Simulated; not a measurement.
# TiTe2 monolayer (1T): optical mode 5 Eu to Au single part against strain, fitted and tested on a withheld row

System: TiTe2 monolayer (1T), 1 Ti and 2 Te in the cell. From the study “TiTe2 monolayer (1T) under uniaxial strain along a, the zigzag direction, with the width clamped”.

Method: DFT PBE, scalar-relativistic, plane waves, PAW; PAW set soft_1. Settings shared by all rows: cutoff 420 eV. The width is clamped, so the contraction across the strain that a free sheet shows is left out. These are harmonic frequencies at zero temperature: anharmonic shifts, linewidths and thermal expansion are left out. Spin-orbit coupling is left out, which can matter for the heavy elements here. The starting cell was built on a prototype and not taken from a measurement. Only the zone centre was solved, so an instability at another wavevector cannot show here.

Optical modes are counted from below at rest and tracked from member to member by their patterns, and modes that stay within 0.3 cm⁻¹ of each other stand once; the cell is clamped and the atoms are relaxed; all runs use 12×12×1 k points and Methfessel-Paxton smearing of 0.2 eV.

Results; the value marked ? is withheld:

```csv
strain (%),optical mode 5 Eu to Au single part (cm⁻¹)
-3,160.69
-2,160.61
-1,158.28
0,155.11
1,151.42
2,147.59
3,144.10
4,141.40
5,?
```

Fit the rows given and predict the optical mode 5 Eu to Au single part at strain = 5 %.

**Law.** A mode that keeps its pattern shifts smoothly with strain, linearly at first; a cubic holds the slope and its change. In symbols, ω = c0 + c1 x + c2 x² + c3 x³, x in %, with optical mode 5 Eu to Au single part in cm⁻¹.

**Fit.** Least squares on 8 rows gives c0 = 155.208, c1 = -3.5493, c2 = -0.31064 and c3 = 0.084394.

```csv
strain (%),computed,fit,computed − fit
-3,160.69,160.782,-0.092
-2,160.61,160.389,0.221
-1,158.28,158.362,-0.082
0,155.11,155.208,-0.098
1,151.42,151.432,-0.012
2,147.59,147.542,0.048
3,144.10,144.043,0.057
4,141.40,141.442,-0.042
```

At zero strain the mode shifts by -3.55 cm⁻¹, or -2.29 %, for each percent of strain.

**Prediction.** At strain = 5 % the law predicts 140.245 cm⁻¹. The computed value is 139.67 cm⁻¹, 0.575 below the prediction (0.4 % of it). The row lies beyond the fitted rows, so this is an extrapolation. The miss is 5.7 times the rms residual of the fit, 0.101.

So the prediction fails: the law follows the fitted rows but not this one.

Measured cost of this study's runs, whether or not they are used above (PBE, TiTe2, 3 atoms, cutoff 420 eV), all on 8 threads of AMD EPYC 9B45 (Zen 5), shared host:

| run | k-mesh | runs | wall time |
| --- | --- | --- | --- |
| cell relaxation | 6×6×1 | 1 | 3.7 s |
| cell relaxation | 12×12×1 | 2 | 3.7 to 5.8 s each |
| DFPT phonons | 12×12×1 | 9 | 21 to 29 s each |
| relaxation of atoms | 12×12×1 | 8 | 5.3 to 7.1 s each |

[Logs are printed without paths, hosts, clocks, repeated set-up lines and the standing remarks that a program may print on its own settings, such as how far it seeks lower states.]

[Hosts, paths, dates, database ids (printed as entryN), source tags and the programs' standing remarks are cut or masked in the printed files.]
